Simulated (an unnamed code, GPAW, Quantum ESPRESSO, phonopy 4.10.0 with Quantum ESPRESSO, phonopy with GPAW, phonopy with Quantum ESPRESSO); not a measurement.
# CaTi (Pm-3m): modes at Γ in several programs

Wanted: relaxed cell and Γ modes of CaTi (Pm-3m), from more than one program.

Program: Quantum ESPRESSO 7.5. Level of theory: DFT LDA, plane waves, GBRV ultrasoft pseudopotentials (first level). Results are calculated unless marked as measured.

The structure was built from a prototype and need not be the compound's stable phase.

**1. Set-up**

Symmetry: Pm-3m, No. 221, cubic system. The conventional cell has a = 3.838 Å, b = 3.838 Å, c = 3.838 Å, α = 90.00°, β = 90.00°, γ = 90.00°. Nearest to Ca lie 8 Ti at 3.32 Å. Nearest to Ti lie 8 Ca at 3.32 Å. Farther neighbours are not listed.

As a file:

```cif
data_structure
_symmetry_space_group_name_H-M 'Pm-3m'
_symmetry_Int_Tables_number 221
_cell_length_a 3.8378
_cell_length_b 3.8378
_cell_length_c 3.8378
_cell_angle_alpha 90.000
_cell_angle_beta 90.000
_cell_angle_gamma 90.000
_cell_volume 56.53
loop_
_atom_site_label
_atom_site_type_symbol
_atom_site_symmetry_multiplicity
_atom_site_Wyckoff_symbol
_atom_site_fract_x
_atom_site_fract_y
_atom_site_fract_z
_atom_site_occupancy
Ca1 Ca 1 a 0.00000 0.00000 0.00000 1
Ti1 Ti 1 b 0.50000 0.50000 0.50000 1
```

**2. A first look**

A cheap run with smearing and empty bands tells whether the crystal has a gap, which sets the smearing width and the k meshes later on.

This step: DFT LDA, scalar-relativistic, plane waves, PAW; PAW set soft_1 (unnamed code).

The input, input.yaml:

```yaml
crystal:
  lattice:
    - [3.83778102, 0.0, 0.0]
    - [0.0, 3.83778102, 0.0]
    - [0.0, 0.0, 3.83778102]
  atoms:
    - { symbol: Ca, position: [0.0, 0.0, 0.0] }
    - { symbol: Ti, position: [0.5, 0.5, 0.5] }
kpoints:
  mp_grid: { grid: [6, 6, 6] }
hamiltonian:
  xc: lda
  pseudopotentials: { kind: paw, paw: { folder: soft_1 }, xc_functional: pbe }
scf:
  occupations: { method: gaussian, width: 0.1 }
output:
  forces: true
  stress: true
  eigenvalues: true
```

Started as:

```console
dft run input.yaml --threads 4 --pin off --max-ram 9216MiB --backend cpu --events-out ev --progress --plain --runs-dir out
```

Numbers of over 12 decimals in the logs are rounded to 6 here.

Output:

```text
Engine: dft, aarch64-unknown-linux-gnu
Pseudopotentials: kind: paw
Pseudopotential: Ca, paw, valence charge 10, recommended cutoff 420 eV (normal), soft_1/Ca.paw
Pseudopotential: Ti, paw, valence charge 12, recommended cutoff 420 eV (normal), soft_1/Ti.paw
Functional definition: SPW92
  exchange = slater_x
  correlation = pw_c
Crystal: 2 atoms, lattice volume = 56.525 Å³
Basis set: ecut = 420 eV, 1141 PW (Γ)
Bands: 15, of which v1, the nominal top of the filled ones, is band 11 counted from 1 (10 counted from 0)
Symmetry: 48 space group operations
Space group: Pm-3m (ITA 221), of the structure as read, at distance tolerance 3.8e-5 Å
k-points: 20 of 216
Non-local potential: Ca, projectors of the file, l = 0: 3, l = 1: 2, l = 2: 2
Non-local potential: Ti, projectors of the file, l = 0: 3, l = 1: 2, l = 2: 3, l = 3: 1
PAW form: soft (Blöchl's): semilocal exchange-correlation on the pseudo side does not see the compensation charge
[...]
E_ewald      = -1659.853103
  E_core_change = 0.609117  (= ΣΔE_core)
  E_smearing   = -0.025581  (= −TS)
  E_closure    = 0.000000  (closes the sum)
  Σ components = -4221.099898   (vs F -4221.099898, Δ=0.00e0)
--- Forces (eV/Å), atoms counted from 1 ---
  atom   1  Ca     0.00000000    -0.00000000     0.00000000
  atom   2  Ti     0.00000000    -0.00000000     0.00000000
  max |Σ_I F_I| component: 1.30e-29 eV/Å
--- Stress (GPa, compression-positive) ---
       -5.692824      -0.000000       0.000000
       -0.000000      -5.692824       0.000000
        0.000000       0.000000      -5.692824
  P = ⅓ Tr σ = -5.6928 GPa (-56.928 kbar)
--- Band table (eV; the first three rows and the last of 20) ---
  k-point 0: bands = [... 7 lower, -14.1873, 2.6729, 6.4594, 6.4594, 8.1685, 8.1685, 8.1685, 10.5303]
  k-point 1: bands = [... 7 lower, -14.1855, 3.0064, 6.5215, 6.6083, 8.0939, 8.0939, 8.2208, 10.3038]
  k-point 2: bands = [... 7 lower, -14.1820, 3.9376, 6.3320, 6.9761, 7.9529, 7.9529, 8.3320, 9.3866]
  k-point 19: bands = [... 7 lower, -14.2713, 6.9630, 6.9630, 6.9630, 7.7474, 7.7474, 7.7474, 8.8276]
[key lines of the parts left out:]
SCF converged after 7 iterations
Free energy (F): -4221.099898 eV
Fermi energy:    7.339041 eV
```

It took 0.39 s on 4 threads of Arm Neoverse V2, shared host; peak memory 0.29 GiB.

Numbers from this step:

```
pressure          : -5.693 GPa
volume per atom   : 28.26 Å³
gap on the k-mesh : 0 eV
```

No gap opens on this mesh, so smearing is kept; the start stands at -5.7 GPa.

**3. Relaxing the cell, Quantum ESPRESSO LDA**

A level has its own equilibrium cell, which is sought here; levels that aren't relaxed below take the first one's cell. Plane waves with GBRV ultrasoft potentials: the basis doesn't move with the atoms and converges with the cutoff.

This step: DFT LDA, plane waves, GBRV ultrasoft pseudopotentials (Quantum ESPRESSO 7.5).

The input, relax.py:

```python
import os
import numpy as np
from ase.io import read, write
from ase.calculators.espresso import Espresso, EspressoProfile
from ase.constraints import FixSymmetry
from ase.optimize import BFGS
from ase.filters import FrechetCellFilter

def calculator(label):
    return Espresso(profile=EspressoProfile(command='mpirun -n 4 pw.x -nk 4', pseudo_dir=os.path.abspath('pseudo')), directory=label,
                    pseudopotentials={'Ca': 'Ca.upf', 'Ti': 'Ti.upf'}, kpts=(12, 12, 12),
                    input_data=dict(ecutwfc=54.0, ecutrho=324.0, occupations='smearing', smearing='fd', degauss=0.00735, conv_thr=1e-10,
                                    mixing_beta=0.7, electron_maxstep=200, tprnfor=True, tstress=True, disk_io='none'))

atoms = read('POSCAR')
atoms.set_constraint(FixSymmetry(atoms, symprec=1e-3))
atoms.calc = calculator('relax')
opt = BFGS(FrechetCellFilter(atoms), trajectory='relax.traj')
if not opt.run(fmax=0.002, steps=80):
    raise RuntimeError('relaxation not converged')
print('cell', atoms.cell.cellpar().round(4), 'volume per atom', round(atoms.get_volume() / len(atoms), 4))
```

The input, POSCAR:

```
Ca Ti
 1.0000000000000000
     3.8377810200000000    0.0000000000000000    0.0000000000000000
     0.0000000000000000    3.8377810200000000    0.0000000000000000
     0.0000000000000000    0.0000000000000000    3.8377810200000000
 Ca  Ti 
   1   1
Direct
  0.0000000000000000  0.0000000000000000  0.0000000000000000
  0.5000000000000000  0.5000000000000000  0.5000000000000000
```

Started as:

```console
python relax.py
```

Output:

```text
[clock times left out]
Step          Energy          fmax
BFGS:    0    -2639.774625        0.990853
BFGS:    1    -2639.814201        0.881274
BFGS:    2    -2639.946483        0.142847
BFGS:    3    -2639.949696        0.014980
BFGS:    4    -2639.949702        0.000284
cell [ 3.6258  3.6258  3.6258 90.     90.     90.    ] volume per atom 23.8337
```

The steps of the relaxation:

```tsv
step	energy less that of the first step (eV)	volume (Å³)
1	0.0000	56.52
2	-0.0396	55.34
3	-0.1719	46.65
4	-0.1751	47.78
5	-0.1751	47.67
```

```tsv
conventional cell, symmetrised	before	after	change
a (Å)	3.838	3.626	-5.5 %
b (Å)	3.838	3.626	-5.5 %
c (Å)	3.838	3.626	-5.5 %
volume (Å³/atom)	28.26	23.83	-15.7 %
```

Final coordinates:

```xyz
2
Lattice="3.6258 0.0000 0.0000 0.0000 3.6258 0.0000 0.0000 0.0000 3.6258" Properties=species:S:1:pos:R:3 pbc="T T T"
Ca    0.0000    0.0000    0.0000
Ti    1.8129    1.8129    1.8129
```

Worked out from the results:

* volume per atom: 23.83 Å³

The cutoff is raised for this step, since the stress converges more slowly than the forces and a low one would shrink the cell.

**4. Displaced cells, Quantum ESPRESSO LDA (own cell)**

At the zone centre all cells move alike, so single atoms of the unit cell are moved, by 0.02 Å along the few directions that symmetry leaves unlike.

The input, forces.py:

```python
import os
import numpy as np
from ase.io import read, write
from ase.calculators.espresso import Espresso, EspressoProfile
from glob import glob

def calculator(label):
    return Espresso(profile=EspressoProfile(command='mpirun -n 4 pw.x -nk 4', pseudo_dir=os.path.abspath('pseudo')), directory=label,
                    pseudopotentials={'Ca': 'Ca.upf', 'Ti': 'Ti.upf'}, kpts=(12, 12, 12),
                    input_data=dict(ecutwfc=40.0, ecutrho=240.0, occupations='smearing', smearing='fd', degauss=0.00735, conv_thr=1e-10,
                                    mixing_beta=0.7, electron_maxstep=200, tprnfor=True, tstress=False, disk_io='none'))

forces = []
for name in sorted(glob('POSCAR-*')):
    atoms = read(name, format='vasp')
    atoms.calc = calculator(name.replace('POSCAR', 'disp'))
    forces.append(atoms.get_forces())
    print(name, 'energy', round(atoms.get_potential_energy(), 6), 'eV  largest force', round(float(abs(forces[-1]).max()), 5), 'eV/A', flush=True)
np.save('forces.npy', np.array(forces))
```

The input, POSCAR:

```
Ca Ti
 1.0000000000000000
     3.6258280000000007    0.0000000000000000    0.0000000000000000
     0.0000000000000000    3.6258280000000007    0.0000000000000000
     0.0000000000000000    0.0000000000000000    3.6258280000000007
 Ca  Ti 
   1   1
Direct
  0.0000000000000000  0.0000000000000000  0.0000000000000000
  0.4999999999999999  0.4999999999999999  0.4999999999999999
```

The input, displace.py:

```python
import phonopy
from phonopy.interface.calculator import read_crystal_structure, write_supercells_with_displacements

cell, info = read_crystal_structure('POSCAR', interface_mode='vasp')
ph = phonopy.Phonopy(cell, supercell_matrix=[1, 1, 1], primitive_matrix='P')
ph.generate_displacements(distance=0.02)
write_supercells_with_displacements('vasp', ph.supercell, ph.supercells_with_displacements)
ph.save('phonopy_disp.yaml')
print(len(ph.supercells_with_displacements), 'displaced supercells of', len(ph.supercell), 'atoms')
```

Started as:

```console
python displace.py
python forces.py
```

Output:

```text
POSCAR-001 energy -2639.946585 eV  largest force 0.07119 eV/A
POSCAR-002 energy -2639.946619 eV  largest force 0.07123 eV/A
```

The largest force component is 0.071 eV/Å. The forces are taken at 40 Ry, well under the cutoff of the relaxation, so they carry a larger basis error.

**5. From forces to phonons, Quantum ESPRESSO LDA (own cell)**

Forces over shifts give the constants, symmetry fills in the rest, and the drift of the forces is removed so that the acoustic modes vanish at Γ.

The input, phonons.py:

```python
import numpy as np
import phonopy

ph = phonopy.load('phonopy_disp.yaml', produce_fc=False, is_nac=False)
f = np.load('forces.npy')
ph.forces = f - f.mean(axis=1, keepdims=True)
ph.produce_force_constants()
ph.symmetrize_force_constants()
ph.run_qpoints([[0, 0, 0]])
print('THz', np.round(ph.qpoints.frequencies[0], 3))
ph.set_irreps([0, 0, 0], degeneracy_tolerance=0.05)
ph.show_irreps()
```

Started as:

```console
python phonons.py
```

Output:

```text
THz [-0.    -0.    -0.     6.316  6.316  6.316]

-------------------------------
  Irreducible representations
-------------------------------
q-point: [0. 0. 0.]
Point group: m-3m
Point group at q-point: m-3m

Original rotation matrices:

     1         2         3         4         5         6
 --------  --------  --------  --------  --------  --------
  1  0  0  -1  0  0   0 -1  0   0  1  0  -1  0  0   1  0  0
  0  1  0   0 -1  0   1  0  0  -1  0  0   0 -1  0   0  1  0
  0  0  1   0  0 -1   0  0  1   0  0 -1   0  0  1   0  0 -1

     7         8         9        10        11        12
 --------  --------  --------  --------  --------  --------
  0  1  0   0 -1  0   1  0  0  -1  0  0   0 -1  0   0  1  0
 -1  0  0   1  0  0   0 -1  0   0  1  0  -1  0  0   1  0  0
  0  0  1   0  0 -1   0  0 -1   0  0  1   0  0 -1   0  0  1

    13        14        15        16        17        18
 --------  --------  --------  --------  --------  --------
 -1  0  0   1  0  0   0  1  0   0 -1  0   0  0  1   0  0 -1
  0  1  0   0 -1  0   1  0  0  -1  0  0   1  0  0  -1  0  0
  0  0 -1   0  0  1   0  0 -1   0  0  1   0  1  0   0 -1  0

    19        20        21        22        23        24
 --------  --------  --------  --------  --------  --------
  0  0  1   0  0 -1   0  0  1   0  0 -1   0  0  1   0  0 -1
  0 -1  0   0  1  0  -1  0  0   1  0  0   0  1  0   0 -1  0
  1  0  0  -1  0  0   0 -1  0   0  1  0  -1  0  0   1  0  0

    25        26        27        28        29        30
 --------  --------  --------  --------  --------  --------
  0  0 -1   0  0  1   0  0 -1   0  0  1   0  0 -1   0  0  1
  1  0  0  -1  0  0   0 -1  0   0  1  0  -1  0  0   1  0  0
  0 -1  0   0  1  0  -1  0  0   1  0  0   0  1  0   0 -1  0

    31        32        33        34        35        36
 --------  --------  --------  --------  --------  --------
  0  0 -1   0  0  1   0  1  0   0 -1  0   1  0  0  -1  0  0
[...]
37        38        39        40        41        42
 --------  --------  --------  --------  --------  --------
[...]
43        44        45        46        47        48
 --------  --------  --------  --------  --------  --------
[...]
Transformation matrix:

 1.000  0.000  0.000
 0.000  1.000  0.000
 0.000  0.000  1.000

Rotation matrices after transformation matrix:

     E         i        C4        S4       C4^2       sgh
 --------  --------  --------  --------  --------  --------
[...]
C4        S4       C4^2       sgh       C2        sgd
 --------  --------  --------  --------  --------  --------
[...]
C4^2       sgh       C2        sgd       C3        S6
 --------  --------  --------  --------  --------  --------
[...]
C2        sgd       C3        S6        C4        S4
 --------  --------  --------  --------  --------  --------
[...]
C3        S6        C2        sgd       C3        S6
 --------  --------  --------  --------  --------  --------
[...]
C4        S4        C3        S6        C4        S4
 --------  --------  --------  --------  --------  --------
[...]
0  1  0   0 -1  0   0  0  1   0  0 -1   0  0  1   0  0 -1
  1  0  0  -1  0  0   1  0  0  -1  0  0   0 -1  0   0  1  0

    C3        S6        C2        sgd       C3        S6
 --------  --------  --------  --------  --------  --------
  0 -1  0   0  1  0  -1  0  0   1  0  0   0 -1  0   0  1  0
  0  0  1   0  0 -1   0  0  1   0  0 -1   0  0 -1   0  0  1
 -1  0  0   1  0  0   0  1  0   0 -1  0   1  0  0  -1  0  0

    C2        sgd       C3        S6        C4        S4
 --------  --------  --------  --------  --------  --------
 -1  0  0   1  0  0   0  1  0   0 -1  0   1  0  0  -1  0  0
  0  0 -1   0  0  1   0  0 -1   0  0  1   0  0 -1   0  0  1
  0 -1  0   0  1  0  -1  0  0   1  0  0   0  1  0   0 -1  0

Character table:

  1 (  -0.000): T1u
    ( 3,   0.0) ( 3, 180.0) ( 1,   0.0) ( 1, 180.0) ( 1, 180.0) ( 1,   0.0)
    ( 1,   0.0) ( 1, 180.0) ( 1, 180.0) ( 1,   0.0) ( 1, 180.0) ( 1,   0.0)
    ( 1, 180.0) ( 1,   0.0) ( 1, 180.0) ( 1,   0.0) ( 0,   0.0) ( 0,   0.0)
    ( 1, 180.0) ( 1,   0.0) ( 0,   0.0) ( 0,   0.0) ( 1,   0.0) ( 1, 180.0)
    ( 0,   0.0) ( 0,   0.0) ( 1, 180.0) ( 1,   0.0) ( 0,   0.0) ( 0,   0.0)
    ( 1,   0.0) ( 1, 180.0) ( 0,   0.0) ( 0,   0.0) ( 1,   0.0) ( 1, 180.0)
    ( 0,   0.0) ( 0,   0.0) ( 1, 180.0) ( 1,   0.0) ( 0,   0.0) ( 0,   0.0)
    ( 1, 180.0) ( 1,   0.0) ( 0,   0.0) ( 0,   0.0) ( 1,   0.0) ( 1, 180.0)

  4 (   6.316): T1u
    ( 3,   0.0) ( 3, 180.0) ( 1,   0.0) ( 1, 180.0) ( 1, 180.0) ( 1,   0.0)
    ( 1,   0.0) ( 1, 180.0) ( 1, 180.0) ( 1,   0.0) ( 1, 180.0) ( 1,   0.0)
    ( 1, 180.0) ( 1,   0.0) ( 1, 180.0) ( 1,   0.0) ( 0,   0.0) ( 0,   0.0)
    ( 1, 180.0) ( 1,   0.0) ( 0,   0.0) ( 0,   0.0) ( 1,   0.0) ( 1, 180.0)
    ( 0,   0.0) ( 0,   0.0) ( 1, 180.0) ( 1,   0.0) ( 0,   0.0) ( 0,   0.0)
    ( 1,   0.0) ( 1, 180.0) ( 0,   0.0) ( 0,   0.0) ( 1,   0.0) ( 1, 180.0)
    ( 0,   0.0) ( 0,   0.0) ( 1, 180.0) ( 1,   0.0) ( 0,   0.0) ( 0,   0.0)
    ( 1, 180.0) ( 1,   0.0) ( 0,   0.0) ( 0,   0.0) ( 1,   0.0) ( 1, 180.0)
```

Worked out from the results:

```yaml
highest_optical_zone_centre_mode_no_lo_to_term: 210.7 cm⁻¹
lowest_optical_zone_centre_mode: 210.7 cm⁻¹
```

No LO-TO term; unit eigenvectors of the mass-weighted matrix. The modes at Γ (shares of kinetic energy by element, %):

```tsv
mode	frequency (cm⁻¹)	symmetry	Ca %	Ti %
1	0.0	T1u	46	54
2	0.0	T1u	46	54
3	0.0	T1u	46	54
4	210.7	T1u	54	46
5	210.7	T1u	54	46
6	210.7	T1u	54	46
```

Displacements in mode 6 (210.7 cm⁻¹), the largest set to 1:
```
Ca1  0.00  0.00  1.00
Ti2  0.00  0.00 -0.84
```

The lowest optical mode at Γ lies at 211 cm⁻¹.

**6. The level's own cell, GPAW LDA**

A level has its own equilibrium cell, which is sought here; levels that aren't relaxed below take the first one's cell. Plane waves don't move with the atoms and converge with the cutoff; the PAW setups add fixed atomic parts.

This step: DFT LDA, scalar-relativistic, plane waves, GPAW PAW setups (GPAW 26.7.0).

The input, relax.py:

```python
import os
import numpy as np
from ase.io import read, write
from gpaw import GPAW, PW, FermiDirac
from ase.constraints import FixSymmetry
from ase.optimize import BFGS
from ase.filters import FrechetCellFilter

def calculator(label):
    return GPAW(mode=PW(650), xc='LDA', kpts={'size': (12, 12, 12), 'gamma': True}, occupations=FermiDirac(0.1),
                convergence={'forces': 1e-4, 'density': 1e-7}, maxiter=200, txt=label + '.txt')

atoms = read('POSCAR')
atoms.set_constraint(FixSymmetry(atoms, symprec=1e-3))
atoms.calc = calculator('relax')
opt = BFGS(FrechetCellFilter(atoms), trajectory='relax.traj')
if not opt.run(fmax=0.002, steps=80):
    raise RuntimeError('relaxation not converged')
print('cell', atoms.cell.cellpar().round(4), 'volume per atom', round(atoms.get_volume() / len(atoms), 4))
```

POSCAR is that of step 4.

Started as:

```console
mpirun -n 4 gpaw python relax.py
```

Output:

```text
[clock times left out]
Step          Energy          fmax
BFGS:    0       -8.232179        0.009020
BFGS:    1       -8.232199        0.007727
BFGS:    2       -8.232308        0.000010
cell [ 3.6275  3.6275  3.6275 90.     90.     90.    ] volume per atom 23.8659
cell [ 3.6275  3.6275  3.6275 90.     90.     90.    ] volume per atom 23.8659
cell [ 3.6275  3.6275  3.6275 90.     90.     90.    ] volume per atom 23.8659
cell [ 3.6275  3.6275  3.6275 90.     90.     90.    ] volume per atom 23.8659
```

Little changed from the start: no atom moved by 0.005 Å and no cell edge by 0.1 %.

Numbers from this step:

```yaml
volume_per_atom: 23.87 Å³
```

Its volume is 0.1 % above that of the first level. The cutoff is raised for this step, since the stress converges more slowly than the forces and a low one would shrink the cell.

**7. Displaced cells, GPAW LDA (own cell)**

The input, forces.py:

```python
import os
import numpy as np
from ase.io import read, write
from gpaw import GPAW, PW, FermiDirac
from glob import glob
from ase.parallel import parprint, world

def calculator(label):
    return GPAW(mode=PW(500), xc='LDA', kpts={'size': (12, 12, 12), 'gamma': True}, occupations=FermiDirac(0.1),
                convergence={'forces': 1e-4, 'density': 1e-7}, maxiter=200, txt=label + '.txt')

forces = []
for name in sorted(glob('POSCAR-*')):
    atoms = read(name, format='vasp')
    atoms.calc = calculator(name.replace('POSCAR', 'disp'))
    forces.append(atoms.get_forces())
    parprint(name, 'energy', round(atoms.get_potential_energy(), 6), 'eV  largest force', round(float(abs(forces[-1]).max()), 5), 'eV/A', flush=True)
if world.rank == 0:
    np.save('forces.npy', np.array(forces))
```

The input, POSCAR:

```
Ca Ti
 1.0000000000000000
     3.6274583999999979    0.0000000000000000    0.0000000000000000
     0.0000000000000000    3.6274583999999979    0.0000000000000000
     0.0000000000000000    0.0000000000000000    3.6274583999999979
 Ca  Ti 
   1   1
Direct
  0.0000000000000000  0.0000000000000000  0.0000000000000000
  0.5000000000000000  0.5000000000000000  0.5000000000000000
```

displace.py is that of step 4.

Started as:

```console
python displace.py
mpirun -n 4 gpaw python forces.py
```

Output:

```text
POSCAR-001 energy -8.119936 eV  largest force 0.07197 eV/A
POSCAR-002 energy -8.119936 eV  largest force 0.07198 eV/A
```

Hardware: 4 MPI ranks.

Numbers from this step:

```
net force left over, by displaced cell : 0, 1.00e-5 eV/Å
```

The largest force component is 0.072 eV/Å.

(Continued in part 2 of 2.)

[Host names and launcher messages were left out of these logs when they were recorded.]

[Logs are printed without paths, hosts, clocks, repeated set-up lines and the standing remarks that a program may print on its own settings, such as how far it seeks lower states.]

[Hosts, paths, dates, database ids (printed as entryN), source tags and the programs' standing remarks are cut or masked in the printed files.]
